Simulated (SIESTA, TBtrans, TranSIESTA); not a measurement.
# Transport through Pt(111) with the stacking steps - + - + -

A study of how the conductance of Pt(111) with the stacking steps - + - + - changes with the level of theory. The current runs along the third cell vector; the first and last atoms are layers of the leads.

Main program and level: SIESTA 5.4.2, TranSIESTA 5.4.2 and TBtrans 5.4.2; PBE, numerical atomic orbitals (DZP), PseudoDojo norm-conserving files converted to PSML; other levels are named step by step, in the first sound run; inputs show where later runs differ.

Report form: the programs' logs are mostly left out.

## Step 1: The starting structure

The cell holds 18 atoms: 18 Pt. Its edges and angles: a = 2.807 Å, b = 2.807 Å, c = 41.257 Å, α = 90.0°, β = 90.0°, γ = 60.0°. Regions: left electrode layer, 3 atoms (3 Pt); scattering region, 12 atoms (12 Pt); right electrode layer, 3 atoms (3 Pt). The structure's axis is c.

Coordinates:

```xyz
18
Lattice="2.8072 0.0000 0.0000 1.4036 2.4311 0.0000 0.0000 0.0000 41.2575" Properties=species:S:1:pos:R:3 pbc="T T T"
Pt    0.0000    0.0000    1.1460
Pt    1.4036    0.8104    3.4381
Pt    2.8072    1.6207    5.7302
Pt    0.0000    0.0000    8.0223
Pt    1.4036    0.8104   10.3144
Pt    2.8072    1.6207   12.6064
Pt    1.4036    0.8104   14.8985
Pt    2.8072    1.6207   17.1906
Pt    1.4036    0.8104   19.4827
Pt    2.8072    1.6207   21.7748
Pt    1.4036    0.8104   24.0668
Pt    2.8072    1.6207   26.3589
Pt    0.0000    0.0000   28.6510
Pt    1.4036    0.8104   30.9431
Pt    2.8072    1.6207   33.2352
Pt    0.0000    0.0000   35.5272
Pt    1.4036    0.8104   37.8193
Pt    2.8072    1.6207   40.1114
```

## Step 2: One principal layer of the lead

The half-infinite leads enter through self-energies, which come from the Hamiltonian of one bulk principal layer. This run also gives the lead's Fermi level, to which the junction is matched.

The input, ELEC.fdf:

```
SystemLabel ELEC
NumberOfAtoms 3
NumberOfSpecies 1
%block ChemicalSpeciesLabel
  1 78 Pt
%endblock ChemicalSpeciesLabel
LatticeConstant 1.0 Ang
%block LatticeVectors
  2.807214 0.000000 0.000000
  1.403607 2.431119 0.000000
  0.000000 0.000000 6.876242
%endblock LatticeVectors
AtomicCoordinatesFormat Ang
%block AtomicCoordinatesAndAtomicSpecies
  0.000000 0.000000 1.146040 1
  1.403607 0.810373 3.438121 1
  2.807214 1.620746 5.730201 1
%endblock AtomicCoordinatesAndAtomicSpecies
XC.Functional GGA
XC.Authors PBE
PAO.BasisSize DZP
PAO.EnergyShift 0.01 Ry
PAO.SplitNorm 0.15
Mesh.Cutoff 300 Ry
ElectronicTemperature 300 K
Spin non-polarized
MaxSCFIterations 200
SCF.MustConverge true
SCF.DM.Tolerance 0.0001
SCF.H.Tolerance 0.001 eV
SCF.Mixer.Method Pulay
SCF.Mixer.Weight 0.05
SCF.Mixer.History 10
WriteMullikenPop 1
%block kgrid.MonkhorstPack
  10 0 0 0.0
  0 10 0 0.0
  0 0 14 0.0
%endblock kgrid.MonkhorstPack
Diag.ParallelOverK true
TS.HS.Save true
TS.DE.Save true
```

Run with:

```bash
OMP_NUM_THREADS=1 mpirun -n 4 siesta ELEC.fdf > dzp.lead.out
```

The job ended after 7.7 s (4 MPI ranks of Arm Neoverse V2, shared host; peak memory 0.65 GiB).

Numbers from this step:

```yaml
free_energy: -10657.4447 eV
fermi_energy: -2.042 eV
orbitals: 57
largest_coupling_past_the_next_principal_layer: 0 eV
```

SIESTA lists orbital radii in bohr. The longest on the lead's atoms, 6.39 bohr, is 3.38 Å, so two such orbitals overlap up to 6.77 Å; the nearest atoms of layers two apart are 9.31 Å apart. The projectors of the pseudopotentials let the Hamiltonian reach a little farther than the overlap.

A principal layer may touch only the next one. The stored Hamiltonian has no element past the next layer.

## Step 3: Self-consistent junction, 0 V, case PBE, DZP

This step: PBE, numerical atomic orbitals (DZP), PseudoDojo norm-conserving files converted to PSML; open system by non-equilibrium Green functions (TranSIESTA 5.4.2).

Now the junction itself. A periodic cycle gives a start, then the density is found from Green functions with open boundaries, summed on a complex contour that starts below the deepest valence shell.

The input, DEV.fdf:

```
SystemLabel DEV
NumberOfAtoms 18
NumberOfSpecies 1
%block ChemicalSpeciesLabel
  1 78 Pt
%endblock ChemicalSpeciesLabel
LatticeConstant 1.0 Ang
%block LatticeVectors
  2.807214 0.000000 0.000000
  1.403607 2.431119 0.000000
  0.000000 0.000000 41.257450
%endblock LatticeVectors
AtomicCoordinatesFormat Ang
%block AtomicCoordinatesAndAtomicSpecies
  0.000000 0.000000 1.146040 1
  1.403607 0.810373 3.438121 1
  2.807214 1.620746 5.730201 1
  0.000000 0.000000 8.022282 1
  1.403607 0.810373 10.314363 1
  2.807214 1.620746 12.606443 1
  1.403607 0.810373 14.898524 1
  2.807214 1.620746 17.190604 1
  1.403607 0.810373 19.482685 1
  2.807214 1.620746 21.774765 1
  1.403607 0.810373 24.066846 1
  2.807214 1.620746 26.358927 1
  0.000000 0.000000 28.651007 1
  1.403607 0.810373 30.943088 1
  2.807214 1.620746 33.235168 1
  0.000000 0.000000 35.527249 1
  1.403607 0.810373 37.819329 1
  2.807214 1.620746 40.111410 1
%endblock AtomicCoordinatesAndAtomicSpecies
XC.Functional GGA
XC.Authors PBE
PAO.BasisSize DZP
PAO.EnergyShift 0.01 Ry
PAO.SplitNorm 0.15
Mesh.Cutoff 300 Ry
ElectronicTemperature 300 K
Spin non-polarized
MaxSCFIterations 200
SCF.MustConverge true
SCF.DM.Tolerance 0.002
SCF.H.Tolerance 0.03 eV
TS.SCF.DM.Tolerance 0.0001
TS.SCF.H.Tolerance 2.205e-04 Ry
SCF.Mixer.Method Pulay
SCF.Mixer.Weight 0.05
SCF.Mixer.History 10
WriteMullikenPop 1
%block kgrid.MonkhorstPack
  10 0 0 0.0
  0 10 0 0.0
  0 0 2 0.0
%endblock kgrid.MonkhorstPack
%block TS.Elecs
  Left
  Right
%endblock TS.Elecs
%block TS.Elec.Left
  HS ELEC.TSHS
  DM-init bulk
  chemical-potential Left
  semi-inf-direction -A3
  electrode-position 1
  bulk true
  Eta 0.0001 eV
  Out-of-core true
  tbt.Out-of-core false
%endblock TS.Elec.Left
%block TS.Elec.Right
  HS ELEC.TSHS
  DM-init bulk
  chemical-potential Right
  semi-inf-direction +A3
  electrode-position end -1
  bulk true
  Eta 0.0001 eV
  Out-of-core true
  tbt.Out-of-core false
%endblock TS.Elec.Right
%block TS.ChemPots
  Left
  Right
%endblock TS.ChemPots
%block TS.ChemPot.Left
  mu V/2
  contour.eq
    begin
      C-Left
      T-Left
    end
%endblock TS.ChemPot.Left
%block TS.Contour.C-Left
  part circle
  from -120.0 eV + V/2 to -10 kT + V/2
  points 40
  method g-legendre
%endblock TS.Contour.C-Left
%block TS.Contour.T-Left
  part tail
  from prev to inf
  points 10
  method g-fermi
%endblock TS.Contour.T-Left
%block TS.ChemPot.Right
  mu -V/2
  contour.eq
    begin
      C-Right
      T-Right
    end
%endblock TS.ChemPot.Right
%block TS.Contour.C-Right
  part circle
  from -120.0 eV - V/2 to -10 kT - V/2
  points 40
  method g-legendre
%endblock TS.Contour.C-Right
%block TS.Contour.T-Right
  part tail
  from prev to inf
  points 10
  method g-fermi
%endblock TS.Contour.T-Right
TS.Elecs.Neglect.Principal true
TS.Contours.Eq.Pole 2.5 eV
%block TS.Contours.nEq
  neq
%endblock TS.Contours.nEq
%block TS.Contour.nEq.neq
  part line
  from -|V|/2 - 5 kT to |V|/2 + 5 kT
  delta 0.02 eV
  method mid-rule
%endblock TS.Contour.nEq.neq
Diag.ParallelOverK true
SaveElectrostaticPotential true
DM.UseSaveDM true
SolutionMethod transiesta
TS.Voltage 0 eV
TS.SCF.dQ.Converge false
TS.Contours.nEq.Eta 0.005 eV
```

Run with:

```bash
OMP_NUM_THREADS=1 mpirun -n 4 siesta DEV.fdf > dzp.scf0.out
```

Run time: 4.3 min. Hardware: 4 MPI ranks; peak memory 0.96 GiB.

This step gave:

- orbitals: 342
- excess charge of the open region: 8.13e-4 e

The open region is not held to a fixed charge; it ends 8.1e-4 electron over neutrality, which is small.

## Step 4: T(E) at 0 V, case PBE, DZP

This step: PBE, numerical atomic orbitals (DZP), PseudoDojo norm-conserving files converted to PSML; open system by non-equilibrium Green functions (TBtrans 5.4.2).

With the Hamiltonian fixed, the transmission follows on an energy grid along the real axis; no further self-consistency is needed.

The input, TBT.fdf:

```
TS.Voltage 0 eV
%block TBT.k
  18 0 0 0.0
  0 18 0 0.0
  0 0 1 0.0
%endblock TBT.k
%block TBT.Contour.line
  from -1.02 eV to 1.02 eV
  delta 0.04 eV
  method mid-rule
%endblock TBT.Contour.line
TBT.T.Bulk true
TBT.DOS.Gf true
TBT.T.Eig 0
TBT.Elecs.Eta 0.0001 eV
%include DEV.fdf
```

Run with:

```bash
OMP_NUM_THREADS=1 mpirun -n 4 tbtrans TBT.fdf > dzp.tbt0.out
```

Run time: 47 s. Hardware: 4 MPI ranks; peak memory 0.19 GiB.

This step gave:

| Property | Result |
| --- | --- |
| transmission at the Fermi level | 1.114 |
| open channels of the lead | 1.717 |
| conductance | 1.112 G₀ |
| conductance per area | 1.26e15 S/m² |
| thermopower | 8.801 μV/K |

One spin. Table of transmission by energy, zero at the Fermi level:

```
energy (eV)  transmission
     -1.000          1.13
     -0.960          1.15
     -0.880          1.03
     -0.840          1.03
     -0.800          1.01
     -0.720          1.10
     -0.680          1.15
     -0.640          1.20
     -0.560          1.35
     -0.520          1.38
     -0.440          1.44
     -0.400          1.42
     -0.360          1.34
     -0.280          1.50
     -0.240          1.54
     -0.200          1.48
     -0.120          1.26
     -0.080          1.23
     -0.040          1.15
      0.000          1.11
      0.040          1.07
      0.080          1.01
      0.120         0.958
      0.200         0.733
      0.240         0.708
      0.280         0.647
      0.360         0.568
      0.400         0.554
      0.440         0.546
      0.520         0.549
      0.560         0.550
      0.640         0.551
      0.680         0.543
      0.720         0.572
      0.800         0.567
      0.840         0.567
      0.880         0.602
      0.960         0.608
      1.000         0.641
```

At the mean Fermi level; k in fractions of b1, b2. Transmission by k, the first 40 of 164 rows:

```
      k1         k2    weight        t
 -0.4444  -3.24e-18  0.006173     2.81
 -0.3889  -3.38e-17  0.006173    2.351
 -0.3333  -8.64e-18  0.006173    1.997
 -0.2778  -6.44e-18  0.006173      1.9
 -0.2222  -1.62e-18  0.006173    1.353
 -0.1667  -4.32e-18  0.006173    1.015
 -0.1111  -8.09e-19  0.006173   0.9999
-0.05556  -4.04e-19  0.006173   0.9482
       0          0  0.003086  2.95e-5
     0.5   8.06e-18  0.003086   0.9836
 -0.4444    0.05556  0.006173   0.4438
 -0.3889    0.05556  0.006173   0.6637
 -0.3333    0.05556  0.006173    1.981
 -0.2778    0.05556  0.006173     1.92
 -0.2222    0.05556  0.006173    1.494
 -0.1667    0.05556  0.006173    0.835
 -0.1111    0.05556  0.006173   0.9992
-0.05556    0.05556  0.006173   0.9638
       0    0.05556  0.006173   0.9483
 0.05556    0.05556  0.006173   0.9482
  0.1111    0.05556  0.006173   0.9638
  0.1667    0.05556  0.006173   0.9991
  0.2222    0.05556  0.006173   0.8346
  0.2778    0.05556  0.006173    1.494
  0.3333    0.05556  0.006173     1.92
  0.3889    0.05556  0.006173    1.982
  0.4444    0.05556  0.006173    0.665
     0.5    0.05556  0.006173   0.4449
 -0.4444     0.1111  0.006173  0.08916
 -0.3889     0.1111  0.006173    1.179
 -0.3333     0.1111  0.006173    1.145
 -0.2778     0.1111  0.006173    1.038
 -0.2222     0.1111  0.006173   0.6198
 -0.1667     0.1111  0.006173    0.849
 -0.1111     0.1111  0.006173   0.9694
-0.05556     0.1111  0.006173   0.9991
       0     0.1111  0.006173   0.9999
 0.05556     0.1111  0.006173   0.9638
  0.1111     0.1111  0.006173   0.9999
  0.1667     0.1111  0.006173   0.9992
```

Mulliken DOS an atom, one spin over height of the atomic layer and energy from the Fermi level.

Ten even steps from '0' (0.08 states/eV) to '9' (1.44 states/eV), each cell a mean:
```
110000001111
001100010000
000000000000
000000000000
000000000000
000000000000
000000000001
221011012223
444444444433
556777765545
879999997878
777777777777
777788777778
666666666566
455666655444
445655654455
656777765655
446777764444
233322333222
334444443233
433333333344
444433444444
```
Columns: height of the atomic layer (Å) from 8.02 to 33.2; rows upwards: energy from the Fermi level (eV) from -1 to 1.

One spin. Open channels of the lead against energy, zero at the Fermi level:

```
energy (eV)  open channels of the lead
     -1.000                       1.68
     -0.960                       1.80
     -0.880                       1.68
     -0.840                       1.59
     -0.800                       1.57
     -0.720                       1.52
     -0.680                       1.55
     -0.640                       1.59
     -0.560                       1.68
     -0.520                       1.76
     -0.440                       1.89
     -0.400                       1.85
     -0.360                       1.76
     -0.280                       1.98
     -0.240                       2.07
     -0.200                       2.04
     -0.120                       1.94
     -0.080                       1.95
     -0.040                       1.84
      0.000                       1.72
      0.040                       1.75
      0.080                       1.62
      0.120                       1.36
      0.200                       1.14
      0.240                       1.05
      0.280                       1.01
      0.360                      0.768
      0.400                      0.750
      0.440                      0.583
      0.520                      0.583
      0.560                      0.620
      0.640                      0.620
      0.680                      0.620
      0.720                      0.657
      0.800                      0.694
      0.840                      0.694
      0.880                      0.694
      0.960                      0.768
      1.000                      0.731
```

One spin; device region. Table of density of states, device by energy, zero at the Fermi level; read off at these points:

```
energy (eV)  density of states, device (states/eV)
     -1.000                                   7.28
     -0.960                                   8.53
     -0.920                                   8.31
     -0.880                                   7.10
     -0.800                                   7.95
     -0.720                                   5.66
     -0.640                                   6.61
     -0.600                                   7.69
     -0.560                                   20.7
     -0.520                                   8.41
     -0.480                                   11.1
     -0.440                                   10.5
     -0.360                                   9.48
     -0.320                                   9.81
     -0.240                                   11.5
     -0.160                                   12.5
     -0.120                                   14.2
     -0.080                                   14.4
     -0.040                                   12.9
      0.000                                   11.9
      0.040                                   14.5
      0.080                                   19.3
      0.120                                   10.5
      0.160                                   10.2
      0.240                                   8.14
      0.320                                   4.69
      0.360                                   2.81
      0.440                                   1.11
      0.520                                   1.04
      0.600                                   1.18
      0.640                                   1.22
      0.720                                   1.34
      0.800                                   2.02
      0.880                                   2.42
      0.920                                   2.43
      1.000                                   2.46
```

The conductance is 1.11 G0. By hand: With G0 = 2e²/h = 77.48 µS, G = 1.11 × 77.48 µS = 86.2 µS, a resistance of 11.6 kΩ a cell. Mott's formula S = −(π²k²T/3e) d ln T/dE has the factor 7.33 µV/K × eV at 300 K; T(−0.05 eV) = 1.171 and T(+0.05 eV) = 1.053 give a slope of -1.07 per eV and S ≈ 7.81 µV/K, against 8.80 from the full integral. Per area that is a resistance of 7.9e-4 Ω µm², or 0.291 fΩ m² once the contact resistance of the lead's 1.758 channels (thermal mean) is taken off.

## Step 5: Self-consistent junction, 0 V, case periodic cell

This step: PBE, numerical atomic orbitals (DZP), PseudoDojo norm-conserving files converted to PSML; periodic run of the junction (SIESTA 5.4.2).

Changed here: periodic cell. A periodic run needs no contour and no self-energies in its cycle; at zero bias it agrees with the open one where the leads screen well.

Changes to DEV.fdf since step 3:

```diff
@@ -43,6 +43,4 @@
 SCF.MustConverge true
-SCF.DM.Tolerance 0.002
-SCF.H.Tolerance 0.03 eV
-TS.SCF.DM.Tolerance 0.0001
-TS.SCF.H.Tolerance 2.205e-04 Ry
+SCF.DM.Tolerance 0.0001
+SCF.H.Tolerance 0.001 eV
 SCF.Mixer.Method Pulay
@@ -140,5 +138,3 @@
 DM.UseSaveDM true
-SolutionMethod transiesta
-TS.Voltage 0 eV
-TS.SCF.dQ.Converge false
-TS.Contours.nEq.Eta 0.005 eV
+SolutionMethod diagon
+TS.HS.Save true
```

Run with:

```bash
OMP_NUM_THREADS=1 mpirun -n 4 siesta DEV.fdf > periodic.scf0.out
```

It took 2.9 min on 4 MPI ranks; peak memory 0.96 GiB.

Counted from each run's Fermi level, the end layer's on-site energies lie 0.0042 eV from those of the bulk electrode, a small step on average.

## Step 6: T(E) at 0 V, case periodic cell

This step: PBE, numerical atomic orbitals (DZP), PseudoDojo norm-conserving files converted to PSML; Hamiltonian of the periodic cell between leads' self-energies (TBtrans 5.4.2).

Changes to TBT.fdf since step 4:

```diff
@@ -1,2 +1,3 @@
 TS.Voltage 0 eV
+TBT.HS DEV.TSHS
 %block TBT.k
```

Run with:

```bash
OMP_NUM_THREADS=1 mpirun -n 4 tbtrans TBT.fdf > periodic.tbt0.out
```

It took 47 s on 4 MPI ranks; peak memory 0.19 GiB.

One spin. The transmission by energy, zero at the Fermi level:

```
energy (eV)  transmission
     -1.000          1.13
     -0.920          1.07
     -0.800          1.01
     -0.720          1.10
     -0.600          1.29
     -0.520          1.38
     -0.440          1.44
     -0.320          1.29
     -0.240          1.54
     -0.160          1.46
     -0.040          1.15
      0.000          1.11
      0.040          1.06
      0.160         0.771
      0.240         0.711
      0.320         0.590
      0.440         0.546
      0.520         0.549
      0.600         0.551
      0.720         0.572
      0.800         0.565
      0.920         0.622
      1.000         0.641
```

The conductance is 1.11 G0, within 0.5 % of that of the case PBE, DZP. Per area that is a resistance of 7.9e-4 Ω µm², or 0.293 fΩ m² once the contact resistance of the lead's 1.758 channels (thermal mean) is taken off.

## Step 7: The junction at zero bias, case basis DZ

This step: PBE, numerical atomic orbitals (DZ), PseudoDojo norm-conserving files converted to PSML; open system by non-equilibrium Green functions (TranSIESTA 5.4.2).

Changed here: basis DZ. A smaller basis is cheaper as a rule and a larger one more complete; the conductance shows what that is worth. The electrode was run again at this level first.

Changes to DEV.fdf since step 5:

```diff
@@ -35,3 +35,3 @@
 XC.Authors PBE
-PAO.BasisSize DZP
+PAO.BasisSize DZ
 PAO.EnergyShift 0.01 Ry
@@ -43,4 +43,6 @@
 SCF.MustConverge true
-SCF.DM.Tolerance 0.0001
-SCF.H.Tolerance 0.001 eV
+SCF.DM.Tolerance 0.002
+SCF.H.Tolerance 0.03 eV
+TS.SCF.DM.Tolerance 0.0001
+TS.SCF.H.Tolerance 2.205e-04 Ry
 SCF.Mixer.Method Pulay
@@ -138,3 +140,5 @@
 DM.UseSaveDM true
-SolutionMethod diagon
-TS.HS.Save true
+SolutionMethod transiesta
+TS.Voltage 0 eV
+TS.SCF.dQ.Converge false
+TS.Contours.nEq.Eta 0.005 eV
```

Run with:

```bash
OMP_NUM_THREADS=1 mpirun -n 4 siesta DEV.fdf > dz.scf0.out
```

Elapsed: 2.2 min, on 4 MPI ranks; peak memory 0.82 GiB.

The open region is not held to a fixed charge; it ends 1.1e-4 electron over neutrality, which is small.

## Step 8: T(E) at 0 V, case basis DZ

This step: PBE, numerical atomic orbitals (DZ), PseudoDojo norm-conserving files converted to PSML; open system by non-equilibrium Green functions (TBtrans 5.4.2).

Changes to TBT.fdf since step 6:

```diff
@@ -1,3 +1,2 @@
 TS.Voltage 0 eV
-TBT.HS DEV.TSHS
 %block TBT.k
```

Run with:

```bash
OMP_NUM_THREADS=1 mpirun -n 4 tbtrans TBT.fdf > dz.tbt0.out
```

Run time: 32 s. Hardware: 4 MPI ranks; peak memory 0.2 GiB.

One spin. The transmission by energy, zero at the Fermi level:

```
energy (eV)  transmission
     -1.000          1.36
     -0.960          1.34
     -0.880          1.26
     -0.840          1.23
     -0.800          1.24
     -0.720          1.31
     -0.680          1.35
     -0.640          1.39
     -0.560          1.50
     -0.520          1.53
     -0.440          1.49
     -0.400          1.55
     -0.360          1.51
     -0.280          1.55
     -0.240          1.54
     -0.200          1.52
     -0.120          1.29
     -0.080          1.22
     -0.040          1.14
      0.000          1.08
      0.040          1.02
      0.080         0.994
      0.120         0.894
      0.200         0.641
      0.240         0.662
      0.280         0.588
      0.360         0.526
      0.400         0.519
      0.440         0.517
      0.520         0.518
      0.560         0.519
      0.640         0.521
      0.680         0.521
      0.720         0.522
      0.800         0.523
      0.840         0.531
      0.880         0.593
      0.960         0.637
      1.000         0.623
```

The conductance is 1.08 G0, 2.5 % under that of the case PBE, DZP. Per area that is a resistance of 8.1e-4 Ω µm², or 0.308 fΩ m² once the contact resistance of the lead's 1.748 channels (thermal mean) is taken off.

(Part 1 of 2 ends here.)

[Logs are printed without paths, hosts, clocks, repeated set-up lines and the standing remarks that a program may print on its own settings, such as how far it seeks lower states.]

[Hosts, paths, dates, database ids (printed as entryN), source tags and the programs' standing remarks are cut or masked in the printed files.]
